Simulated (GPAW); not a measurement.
**F K ELNES/XANES of Ba2NF (R-3m) from DFT**

What does one-electron theory with a core hole give for the F K edge of Ba2NF (R-3m)?

Main program and level: GPAW 26.7.0; X-ray absorption from dipole matrix elements to empty bands, plane-wave PAW LDA.

Most raw output is cut from this account.

## (1) Starting point

The structure is trigonal, space group R-3m (No. 166). Conventional cell: a = 4.022 Å, b = 4.022 Å, c = 20.025 Å, α = 90.00°, β = 90.00°, γ = 120.00°. Nearest to Ba lie 3 N at 2.77 Å and 3 F at 2.95 Å. F has 6 Ba at 2.95 Å nearest. Nearest to N lie 6 Ba at 2.77 Å. Farther neighbours and most contacts between anions are not listed.

As a file:

```cif
data_structure
_symmetry_space_group_name_H-M 'P 1'
_symmetry_Int_Tables_number 1
_cell_length_a 7.0674
_cell_length_b 7.0674
_cell_length_c 7.0674
_cell_angle_alpha 33.060
_cell_angle_beta 33.060
_cell_angle_gamma 33.060
_cell_volume 93.50
loop_
_atom_site_label
_atom_site_type_symbol
_atom_site_fract_x
_atom_site_fract_y
_atom_site_fract_z
_atom_site_occupancy
Ba1 Ba 0.24236 0.24236 0.24236 1
Ba2 Ba 0.75764 0.75764 0.75764 1
F3 F 0.00000 0.00000 0.00000 1
N4 N 0.50000 0.50000 0.50000 1
```

## (2) The field without a hole

A plain self-consistent run shows whether there is a gap, which decides the set-up of the core-hole run.

File scf.py:

```python
import numpy as np
from ase import Atoms
from ase.parallel import parprint, paropen
from gpaw import GPAW, PW, FermiDirac, Mixer, MixerDif, setup_paths
from gpaw.test import gen
setup_paths.insert(0, '.')
gen('F', name='nch1s', xcname='LDA', corehole=(1, 0, 0), write_xml=True)
from gpaw.mpi import world
world.barrier()

atoms = Atoms('Ba2FN',
    cell=[[2.01082242, 1.16094887, 6.67510314],
     [-2.01082242, 1.16094887, 6.67510314],
     [0, -2.32189774, 6.67510314]],
    scaled_positions=[[0.24235998, 0.24235998, 0.24235998],
     [0.75764002, 0.75764002, 0.75764002],
     [0, 0, 0],
     [0.5, 0.5, 0.5]],
    pbc=True)
atoms.calc = calc = GPAW(legacy_gpaw=True, mode=PW(500, force_complex_dtype=True), xc='LDA', setups={2: 'nch1s'},
    kpts={'size': (7, 7, 7), 'gamma': True}, occupations=FermiDirac(0.05),
    charge=0, mixer=Mixer(0.1, 5, 50), maxiter=150,
    convergence={'density': 0.0001, 'eigenstates': 1e-6}, txt='scf.txt')
energy = atoms.get_potential_energy() + calc.get_reference_energy()
ef = calc.get_fermi_level()
out = dict(energy=energy, fermi=ef, forces=atoms.get_forces().tolist())
parprint(f'all-electron energy {energy:.4f} eV, Fermi level {ef:.4f} eV')
ev = np.array([[calc.get_eigenvalues(k, s) for k in range(len(calc.get_ibz_k_points()))] for s in range(calc.get_number_of_spins())])
out['homo'], out['lumo'], out['counts'] = ev[ev < ef].max(), ev[ev > ef].min(), sorted(set((ev < ef).sum((0, 2)).tolist()))
out['filled'] = (ev[:, 0] < ef).sum(1).tolist()
import json
with paropen('out.json', 'w') as f:
    json.dump(out, f)
```

On the command line:

```bash
$ OMP_NUM_THREADS=1 mpirun -n 4 gpaw python scf.py
```

The job ended after 77 s (4 MPI ranks of Intel Xeon Platinum 8375C at 2.90GHz (Ice Lake), shared host; peak memory 0.27 GiB).

The mesh shows a gap of 0.99 eV, so the hole is first treated in a charged cell, without the excited electron.

## (3) Spectrum without a core hole, F atom 3

This cheap baseline ignores the attraction of the hole: it shows the absorber's empty states as they are in the ground state. The data set with a hole of occupation 0 only carries the core orbital.

The absorber has 6 Ba at 2.95 Å (octahedral, site symmetry -3m).

File xas.py:

```python
import numpy as np
from ase import Atoms
from ase.parallel import parprint, paropen
from gpaw import GPAW, PW, FermiDirac, Mixer, MixerDif, setup_paths
from gpaw.test import gen
setup_paths.insert(0, '.')
gen('F', name='nch1s', xcname='LDA', corehole=(1, 0, 0), write_xml=True)
from gpaw.mpi import world
world.barrier()

atoms = Atoms('Ba2FN',
    cell=[[2.01082242, 1.16094887, 6.67510314],
     [-2.01082242, 1.16094887, 6.67510314],
     [0, -2.32189774, 6.67510314]],
    scaled_positions=[[0.24235998, 0.24235998, 0.24235998],
     [0.75764002, 0.75764002, 0.75764002],
     [0, 0, 0],
     [0.5, 0.5, 0.5]],
    pbc=True)
atoms.calc = calc = GPAW(legacy_gpaw=True, mode=PW(500, force_complex_dtype=True), xc='LDA', setups={2: 'nch1s'},
    kpts={'size': (7, 7, 7), 'gamma': True}, occupations=FermiDirac(0.02),
    charge=0, mixer=Mixer(0.1, 5, 50), maxiter=150,
    convergence={'density': 0.0001, 'eigenstates': 1e-6}, txt='scf.txt')
energy = atoms.get_potential_energy() + calc.get_reference_energy()
ef = calc.get_fermi_level()
out = dict(energy=energy, fermi=ef, forces=atoms.get_forces().tolist())
parprint(f'all-electron energy {energy:.4f} eV, Fermi level {ef:.4f} eV')
ev = np.array([[calc.get_eigenvalues(k, s) for k in range(len(calc.get_ibz_k_points()))] for s in range(calc.get_number_of_spins())])
out['homo'], out['lumo'], out['counts'] = ev[ev < ef].max(), ev[ev > ef].min(), sorted(set((ev < ef).sum((0, 2)).tolist()))
out['filled'] = (ev[:, 0] < ef).sum(1).tolist()

from ase.units import Ha
from gpaw.xas import dipole_matrix_elements
nb = int(calc.get_number_of_electrons() / 2) + 59
top, nb = nb, nb + 8 + nb // 12
nscf = calc.fixed_density(kpts={'size': (4, 4, 4), 'gamma': True}, nbands=nb,
    convergence={'bands': top, 'eigenstates': 5e-3}, maxiter=60, txt='nscf.txt')
cell = atoms.cell.array
ops = [cell.T @ U.T @ np.linalg.inv(cell.T) for U in nscf.wfs.kd.symmetry.op_scc]
filled = [16]  # bands filled in the ground state, by spin
E = np.arange(-25, 34, 0.1)
fwhm = np.interp(E, [4, 25], [0.9, 3.5])
Y, X, zero, highest = 0, 0, 1e9, 1e9
for spin in range(nscf.get_number_of_spins()):
    wfs = nscf.wfs
    mine = wfs.bd.get_slice()  # this rank's bands
    A = dipole_matrix_elements(wfs.setups[2])
    eps = np.zeros((wfs.kd.nibzkpts, nb))
    d = np.zeros((3, A.shape[1], wfs.kd.nibzkpts, nb), complex)
    for kpt in wfs.kpt_u:
        if kpt.s == spin and 2 in kpt.P_ani:
            eps[kpt.k, mine] = kpt.eps_n * Ha
            d[:, :, kpt.k, mine] = (kpt.weight * wfs.nspins / 2) ** 0.5 * np.inner(A, kpt.P_ani[2])
    world.sum(eps)
    world.sum(d)
    T = np.einsum('amkn,bmkn->abkn', d, d.conj()).real
    T = sum(np.einsum('ai,ijkn,bj->abkn', R, T, R) for R in ops) / len(ops)
    empty = np.ones_like(eps, bool) & (np.arange(nb) >= filled[spin])
    zero, highest = min(zero, eps[empty].min()), min(highest, eps[:, top - 1].min())
    lines = [(eps, T, empty)] if spin == 0 else lines + [(eps, T, empty)]
for eps, T, empty in lines:
    f = np.einsum('aakn->akn', T).reshape(3, -1)
    x = eps.ravel() - zero
    w = np.interp(x, E, fwhm) / 2.35482
    g = np.exp(-0.5 * ((E[:, None] - x) / w) ** 2) / (w * (2 * np.pi) ** 0.5)
    Y = Y + (f * empty.ravel()) @ g.T
    X = X + (f * ~empty.ravel()) @ g.T
out.update(E=E.round(2).tolist(), xas=Y.tolist(), xes=X.tolist(), zero=zero, valid=highest - zero, nk=len(eps), nb=nb)
for i in range(0, len(E), 10):
    parprint(f'{E[i]:7.2f}', *(f'{v:10.3e}' for v in Y[:, i]))
import json
with paropen('out.json', 'w') as f:
    json.dump(out, f)
```

On the command line:

```bash
$ OMP_NUM_THREADS=1 mpirun -n 4 gpaw python xas.py
```

Run time: 86 s. Hardware: 4 MPI ranks; peak memory 0.34 GiB.

The F K spectrum, F atom 3, no core hole (energy from the lowest empty level; intensity scaled to a mean of 1 over the first 20 eV; polarised curves are means over the symmetry-equivalent atoms):

| E (eV) | isotropic | ε ⊥ c | ε ∥ c |
| --- | --- | --- | --- |
| -2.0 | 0.00 | 0.00 | 0.00 |
| -1.5 | 0.00 | 0.00 | 0.00 |
| -1.0 | 0.00 | 0.00 | 0.00 |
| -0.5 | 0.00 | 0.00 | 0.00 |
| 0.0 | 0.03 | 0.02 | 0.03 |
| 0.5 | 0.13 | 0.13 | 0.13 |
| 1.0 | 0.51 | 0.59 | 0.35 |
| 1.5 | 1.02 | 1.25 | 0.56 |
| 2.0 | 1.21 | 1.42 | 0.79 |
| 2.5 | 1.45 | 1.72 | 0.91 |
| 3.0 | 1.64 | 1.78 | 1.35 |
| 3.5 | 1.46 | 1.08 | 2.21 |
| 4.0 | 1.14 | 0.79 | 1.85 |
| 4.5 | 1.16 | 1.14 | 1.19 |
| 5.0 | 1.55 | 1.65 | 1.37 |
| 5.5 | 1.44 | 1.43 | 1.46 |
| 6.0 | 1.23 | 0.97 | 1.76 |
| 6.5 | 1.42 | 1.06 | 2.13 |
| 7.0 | 1.51 | 1.45 | 1.63 |
| 7.5 | 1.40 | 1.59 | 1.02 |
| 8.0 | 1.17 | 1.35 | 0.82 |
| 8.5 | 0.93 | 1.03 | 0.73 |
| 9.0 | 0.73 | 0.78 | 0.63 |
| 9.5 | 0.55 | 0.57 | 0.51 |
| 10.0 | 0.39 | 0.39 | 0.40 |
| 10.5 | 0.31 | 0.30 | 0.32 |
| 11.0 | 0.28 | 0.29 | 0.26 |
| 11.5 | 0.28 | 0.30 | 0.23 |
| 12.0 | 0.29 | 0.30 | 0.27 |
| 12.5 | 0.33 | 0.31 | 0.36 |
| 13.0 | 0.44 | 0.41 | 0.50 |
| 13.5 | 0.65 | 0.63 | 0.69 |
| 14.0 | 0.97 | 0.96 | 0.98 |
| 14.5 | 1.32 | 1.32 | 1.33 |
| 15.0 | 1.60 | 1.58 | 1.63 |
| 15.5 | 1.72 | 1.70 | 1.77 |
| 16.0 | 1.70 | 1.69 | 1.73 |
| 16.5 | 1.58 | 1.59 | 1.55 |
| 17.0 | 1.41 | 1.44 | 1.34 |
| 17.5 | 1.22 | 1.26 | 1.15 |
| 18.0 | 1.05 | 1.07 | 1.01 |
| 18.5 | 0.90 | 0.90 | 0.90 |
| 19.0 | 0.78 | 0.77 | 0.80 |
| 19.5 | 0.68 | 0.68 | 0.69 |
| 20.0 | 0.58 | 0.60 | 0.55 |
| 20.5 | 0.49 | 0.52 | 0.43 |
| 21.0 | 0.42 | 0.46 | 0.35 |
| 21.5 | 0.38 | 0.42 | 0.31 |
| 22.0 | 0.37 | 0.40 | 0.33 |
| 22.5 | 0.40 | 0.40 | 0.39 |
| 23.0 | 0.44 | 0.42 | 0.48 |
| 23.5 | 0.50 | 0.47 | 0.57 |
| 24.0 | 0.56 | 0.52 | 0.65 |
| 24.5 | 0.63 | 0.59 | 0.72 |
| 25.0 | 0.70 | 0.67 | 0.78 |
| 25.5 | 0.77 | 0.75 | 0.82 |
| 26.0 | 0.83 | 0.82 | 0.85 |
| 26.5 | 0.87 | 0.87 | 0.88 |
| 27.0 | 0.91 | 0.91 | 0.92 |
| 27.5 | 0.94 | 0.93 | 0.97 |
| 28.0 | 0.96 | 0.94 | 1.00 |
| 28.5 | 0.98 | 0.96 | 1.02 |
| 29.0 | 0.99 | 0.98 | 1.02 |
| 29.5 | 1.00 | 1.00 | 1.01 |
| 30.0 | 1.01 | 1.02 | 0.99 |
| 30.5 | 1.02 | 1.04 | 0.97 |
| 31.0 | 1.01 | 1.04 | 0.94 |
| 31.5 | 0.98 | 1.02 | 0.90 |
| 32.0 | 0.93 | 0.97 | 0.85 |

Main maxima below 24 eV (height): 2.9 eV (1.64), 5.2 eV (1.59), 6.9 eV (1.51) and 15.7 eV (1.73). A K edge sees empty p states on the absorber.

The same matrix elements for filled bands give the F K emission of F atom 3 (ground-state approximation; energy from the lowest empty level, largest value 1):

| E (eV) | emission |
| --- | --- |
| -24.00 | 0.00 |
| -23.25 | 0.00 |
| -22.50 | 0.00 |
| -21.75 | 0.00 |
| -21.00 | 0.00 |
| -20.25 | 0.00 |
| -19.50 | 0.00 |
| -18.75 | 0.00 |
| -18.00 | 0.00 |
| -17.25 | 0.00 |
| -16.50 | 0.00 |
| -15.75 | 0.00 |
| -15.00 | 0.00 |
| -14.25 | 0.00 |
| -13.50 | 0.00 |
| -12.75 | 0.01 |
| -12.00 | 0.00 |
| -11.25 | 0.00 |
| -10.50 | 0.00 |
| -9.75 | 0.00 |
| -9.00 | 0.00 |
| -8.25 | 0.00 |
| -7.50 | 0.00 |
| -6.75 | 0.21 |
| -6.00 | 1.00 |
| -5.25 | 0.12 |
| -4.50 | 0.00 |
| -3.75 | 0.00 |
| -3.00 | 0.00 |
| -2.25 | 0.00 |
| -1.50 | 0.01 |
| -0.75 | 0.01 |
| 0.00 | 0.00 |
| 0.75 | 0.00 |
| 1.50 | 0.00 |
| 2.25 | 0.00 |
| 3.00 | 0.00 |

Emission maxima: -6.0 eV (1.00).

## (4) Supercell without a hole, the energy reference

The photon energy needs a difference of total energies, so the cell and mesh of the coming hole run are first run without a hole.

scf.py: that of step 2 with these lines changed.

```diff
@@ -10,13 +10,21 @@
 
-atoms = Atoms('Ba2FN',
-    cell=[[2.01082242, 1.16094887, 6.67510314],
-     [-2.01082242, 1.16094887, 6.67510314],
-     [0, -2.32189774, 6.67510314]],
-    scaled_positions=[[0.24235998, 0.24235998, 0.24235998],
-     [0.75764002, 0.75764002, 0.75764002],
+atoms = Atoms('Ba6F3N3',
+    cell=[[-6.03246727, -3.4828466, 0],
+     [6.03246727, -3.4828466, 0],
+     [2.01082242, 1.16094887, 6.67510314]],
+    scaled_positions=[[0.24235998, 0, 0.72707994],
+     [0.90902665, 0.33333333, 0.72707994],
+     [0.57569331, 0.66666667, 0.72707994],
+     [0.75764002, 0, 0.27292006],
+     [0.42430669, 0.33333333, 0.27292006],
+     [0.09097335, 0.66666667, 0.27292006],
      [0, 0, 0],
-     [0.5, 0.5, 0.5]],
+     [0.66666667, 0.33333333, 0],
+     [0.33333333, 0.66666667, 0],
+     [0.5, 0, 0.5],
+     [0.16666667, 0.33333333, 0.5],
+     [0.83333333, 0.66666667, 0.5]],
     pbc=True)
-atoms.calc = calc = GPAW(legacy_gpaw=True, mode=PW(500, force_complex_dtype=True), xc='LDA', setups={2: 'nch1s'},
-    kpts={'size': (7, 7, 7), 'gamma': True}, occupations=FermiDirac(0.05),
+atoms.calc = calc = GPAW(legacy_gpaw=True, mode=PW(500, force_complex_dtype=True), xc='LDA', setups={6: 'nch1s'},
+    kpts={'size': (2, 2, 2), 'gamma': True}, occupations=FermiDirac(0.02),
     charge=0, mixer=Mixer(0.1, 5, 50), maxiter=150,
```

On the command line:

```bash
$ OMP_NUM_THREADS=1 mpirun -n 4 gpaw python scf.py
```

It took 28 s on 4 MPI ranks; peak memory 0.3 GiB; 1.8 min of CPU time.

Reference energy: -1339223.197 eV with the cores included.

## (5) Spectrum with FCH, F atom 3

The holes are 7.0 Å apart. In GPAW the data set carries the hole's charge, so charge=0 means a charged cell and charge=-1 a neutral one. The excited electron is left out and a uniform background balances the charge. After the field has converged, empty bands are computed with the density fixed and the dipole matrix elements are summed.

xas.py: that of step 3 with these lines changed.

```diff
@@ -6,3 +6,3 @@
 setup_paths.insert(0, '.')
-gen('F', name='nch1s', xcname='LDA', corehole=(1, 0, 0), write_xml=True)
+gen('F', name='fch1s', xcname='LDA', corehole=(1, 0, 1), write_xml=True)
 from gpaw.mpi import world
@@ -10,13 +10,21 @@
 
-atoms = Atoms('Ba2FN',
-    cell=[[2.01082242, 1.16094887, 6.67510314],
-     [-2.01082242, 1.16094887, 6.67510314],
-     [0, -2.32189774, 6.67510314]],
-    scaled_positions=[[0.24235998, 0.24235998, 0.24235998],
-     [0.75764002, 0.75764002, 0.75764002],
+atoms = Atoms('Ba6F3N3',
+    cell=[[-6.03246727, -3.4828466, 0],
+     [6.03246727, -3.4828466, 0],
+     [2.01082242, 1.16094887, 6.67510314]],
+    scaled_positions=[[0.24235998, 0, 0.72707994],
+     [0.90902665, 0.33333333, 0.72707994],
+     [0.57569331, 0.66666667, 0.72707994],
+     [0.75764002, 0, 0.27292006],
+     [0.42430669, 0.33333333, 0.27292006],
+     [0.09097335, 0.66666667, 0.27292006],
      [0, 0, 0],
-     [0.5, 0.5, 0.5]],
+     [0.66666667, 0.33333333, 0],
+     [0.33333333, 0.66666667, 0],
+     [0.5, 0, 0.5],
+     [0.16666667, 0.33333333, 0.5],
+     [0.83333333, 0.66666667, 0.5]],
     pbc=True)
-atoms.calc = calc = GPAW(legacy_gpaw=True, mode=PW(500, force_complex_dtype=True), xc='LDA', setups={2: 'nch1s'},
-    kpts={'size': (7, 7, 7), 'gamma': True}, occupations=FermiDirac(0.02),
+atoms.calc = calc = GPAW(legacy_gpaw=True, mode=PW(500, force_complex_dtype=True), xc='LDA', setups={6: 'fch1s'},
+    kpts={'size': (2, 2, 2), 'gamma': True}, occupations=FermiDirac(0.02),
     charge=0, mixer=Mixer(0.1, 5, 50), maxiter=150,
@@ -33,5 +41,5 @@
 from gpaw.xas import dipole_matrix_elements
-nb = int(calc.get_number_of_electrons() / 2) + 59
+nb = int(calc.get_number_of_electrons() / 2) + 169
 top, nb = nb, nb + 8 + nb // 12
-nscf = calc.fixed_density(kpts={'size': (4, 4, 4), 'gamma': True}, nbands=nb,
+nscf = calc.fixed_density(kpts={'size': (3, 3, 3), 'gamma': True}, nbands=nb,
     convergence={'bands': top, 'eigenstates': 5e-3}, maxiter=60, txt='nscf.txt')
@@ -39,4 +47,4 @@
 ops = [cell.T @ U.T @ np.linalg.inv(cell.T) for U in nscf.wfs.kd.symmetry.op_scc]
-filled = [16]  # bands filled in the ground state, by spin
-E = np.arange(-25, 34, 0.1)
+filled = [48]  # bands filled in the ground state, by spin
+E = np.arange(-6, 34, 0.1)
 fwhm = np.interp(E, [4, 25], [0.9, 3.5])
@@ -46,3 +54,3 @@
     mine = wfs.bd.get_slice()  # this rank's bands
-    A = dipole_matrix_elements(wfs.setups[2])
+    A = dipole_matrix_elements(wfs.setups[6])
     eps = np.zeros((wfs.kd.nibzkpts, nb))
@@ -50,5 +58,5 @@
     for kpt in wfs.kpt_u:
-        if kpt.s == spin and 2 in kpt.P_ani:
+        if kpt.s == spin and 6 in kpt.P_ani:
             eps[kpt.k, mine] = kpt.eps_n * Ha
-            d[:, :, kpt.k, mine] = (kpt.weight * wfs.nspins / 2) ** 0.5 * np.inner(A, kpt.P_ani[2])
+            d[:, :, kpt.k, mine] = (kpt.weight * wfs.nspins / 2) ** 0.5 * np.inner(A, kpt.P_ani[6])
     world.sum(eps)
```

On the command line:

```bash
$ OMP_NUM_THREADS=1 mpirun -n 4 gpaw python xas.py
```

The job ended after 1.8 min (4 MPI ranks; peak memory 0.53 GiB; 7.4 min of CPU time).

The F K spectrum, F atom 3, full core hole (charged cell) (energy from the lowest empty level; intensity scaled to a mean of 1 over the first 20 eV; polarised curves are means over the symmetry-equivalent atoms):

| E (eV) | isotropic | ε ⊥ c | ε ∥ c |
| --- | --- | --- | --- |
| -2.0 | 0.00 | 0.00 | 0.00 |
| -1.5 | 0.00 | 0.00 | 0.00 |
| -1.0 | 0.00 | 0.00 | 0.00 |
| -0.5 | 0.02 | 0.02 | 0.01 |
| 0.0 | 0.12 | 0.13 | 0.10 |
| 0.5 | 0.53 | 0.63 | 0.35 |
| 1.0 | 1.25 | 1.53 | 0.69 |
| 1.5 | 1.76 | 2.06 | 1.16 |
| 2.0 | 1.87 | 1.97 | 1.67 |
| 2.5 | 1.53 | 1.14 | 2.32 |
| 3.0 | 1.02 | 0.56 | 1.93 |
| 3.5 | 0.94 | 0.79 | 1.23 |
| 4.0 | 1.12 | 1.18 | 1.00 |
| 4.5 | 1.21 | 1.18 | 1.27 |
| 5.0 | 1.31 | 1.18 | 1.59 |
| 5.5 | 1.22 | 1.14 | 1.37 |
| 6.0 | 1.11 | 1.09 | 1.16 |
| 6.5 | 1.17 | 1.24 | 1.01 |
| 7.0 | 1.02 | 1.19 | 0.68 |
| 7.5 | 0.71 | 0.84 | 0.45 |
| 8.0 | 0.54 | 0.59 | 0.42 |
| 8.5 | 0.47 | 0.48 | 0.46 |
| 9.0 | 0.41 | 0.40 | 0.44 |
| 9.5 | 0.34 | 0.32 | 0.36 |
| 10.0 | 0.29 | 0.29 | 0.29 |
| 10.5 | 0.32 | 0.33 | 0.29 |
| 11.0 | 0.39 | 0.40 | 0.35 |
| 11.5 | 0.49 | 0.50 | 0.47 |
| 12.0 | 0.64 | 0.63 | 0.65 |
| 12.5 | 0.86 | 0.85 | 0.90 |
| 13.0 | 1.20 | 1.19 | 1.23 |
| 13.5 | 1.62 | 1.61 | 1.64 |
| 14.0 | 1.97 | 1.96 | 1.98 |
| 14.5 | 2.09 | 2.07 | 2.12 |
| 15.0 | 1.97 | 1.94 | 2.01 |
| 15.5 | 1.71 | 1.70 | 1.73 |
| 16.0 | 1.42 | 1.43 | 1.41 |
| 16.5 | 1.15 | 1.17 | 1.11 |
| 17.0 | 0.91 | 0.93 | 0.86 |
| 17.5 | 0.73 | 0.75 | 0.68 |
| 18.0 | 0.62 | 0.64 | 0.57 |
| 18.5 | 0.57 | 0.59 | 0.51 |
| 19.0 | 0.54 | 0.57 | 0.49 |
| 19.5 | 0.53 | 0.55 | 0.48 |
| 20.0 | 0.51 | 0.53 | 0.47 |
| 20.5 | 0.50 | 0.51 | 0.46 |
| 21.0 | 0.49 | 0.50 | 0.46 |
| 21.5 | 0.50 | 0.50 | 0.49 |
| 22.0 | 0.54 | 0.53 | 0.56 |
| 22.5 | 0.61 | 0.59 | 0.66 |
| 23.0 | 0.71 | 0.67 | 0.78 |
| 23.5 | 0.82 | 0.78 | 0.92 |
| 24.0 | 0.94 | 0.89 | 1.05 |
| 24.5 | 1.04 | 0.99 | 1.16 |
| 25.0 | 1.12 | 1.07 | 1.23 |
| 25.5 | 1.18 | 1.13 | 1.27 |
| 26.0 | 1.21 | 1.18 | 1.27 |
| 26.5 | 1.23 | 1.22 | 1.25 |
| 27.0 | 1.25 | 1.25 | 1.23 |
| 27.5 | 1.26 | 1.28 | 1.21 |
| 28.0 | 1.26 | 1.30 | 1.19 |
| 28.5 | 1.26 | 1.31 | 1.17 |
| 29.0 | 1.25 | 1.31 | 1.14 |
| 29.5 | 1.24 | 1.30 | 1.11 |
| 30.0 | 1.20 | 1.26 | 1.08 |
| 30.5 | 1.15 | 1.21 | 1.04 |

Main maxima below 24 eV (height): 1.9 eV (1.88), 5.1 eV (1.32), 6.5 eV (1.17) and 14.5 eV (2.09). 

The hole costs E(hole) − E(ground) = 681.10 eV, and the lowest empty level of the hole cell on the spectrum's mesh lies at 8.25 eV, which puts the zero at 689.35 eV. One term is added: -9.89 eV, since the hole is spin-paired here and a spin-polarised one costs that much less in the free atom (computed apart). The photon energy is then 679.46 eV. The functional and the charged cell's background leave an error in such absolute values: in the free atom LDA prices this hole 4.7 eV below PBE (computed apart), and PBE is itself good to a few eV.

## (6) Excitation energy, F atom 3

With the excited electron kept in the cell the system stays neutral, and the energy difference is an excitation energy by itself. In a small cell that electron takes up a good share of the lowest empty band, or all of one, which shifts the value from the true onset.

Changed against the first core-hole run: core hole to XCH, with the smearing that suits a partly filled band.

scf.py: that of step 4 with these lines changed.

```diff
@@ -6,3 +6,3 @@
 setup_paths.insert(0, '.')
-gen('F', name='nch1s', xcname='LDA', corehole=(1, 0, 0), write_xml=True)
+gen('F', name='fch1s', xcname='LDA', corehole=(1, 0, 1), write_xml=True)
 from gpaw.mpi import world
@@ -27,5 +27,5 @@
     pbc=True)
-atoms.calc = calc = GPAW(legacy_gpaw=True, mode=PW(500, force_complex_dtype=True), xc='LDA', setups={6: 'nch1s'},
-    kpts={'size': (2, 2, 2), 'gamma': True}, occupations=FermiDirac(0.02),
-    charge=0, mixer=Mixer(0.1, 5, 50), maxiter=150,
+atoms.calc = calc = GPAW(legacy_gpaw=True, mode=PW(500, force_complex_dtype=True), xc='LDA', setups={6: 'fch1s'},
+    kpts={'size': (2, 2, 2), 'gamma': True}, occupations=FermiDirac(0.04),
+    charge=-1, mixer=Mixer(0.1, 5, 50), maxiter=150,
     convergence={'density': 0.0001, 'eigenstates': 1e-6}, txt='scf.txt')
```

On the command line:

```bash
$ OMP_NUM_THREADS=1 mpirun -n 4 gpaw python scf.py
```

The job ended after 23 s (4 MPI ranks; peak memory 0.3 GiB).

The total-energy difference is 689.12 eV. With the free-atom term of -9.89 eV for this edge, the photon energy is 679.23 eV.

(Part 1 of 2 ends here.)

[Logs are printed without paths, hosts, clocks, repeated set-up lines and the standing remarks that a program may print on its own settings, such as how far it seeks lower states.]

[Hosts, paths, dates, database ids (printed as entryN), source tags and the programs' standing remarks are cut or masked in the printed files.]

[Lists of maxima count a maximum above −3 eV only where it reaches 4 % of the highest in the window and stands out from its surroundings by 2 % of it (1.5 % where it reaches 55 %); shoulders and weaker maxima are passed over, and of the rest the first, up to two pre-edge ones and the few strongest are named.]
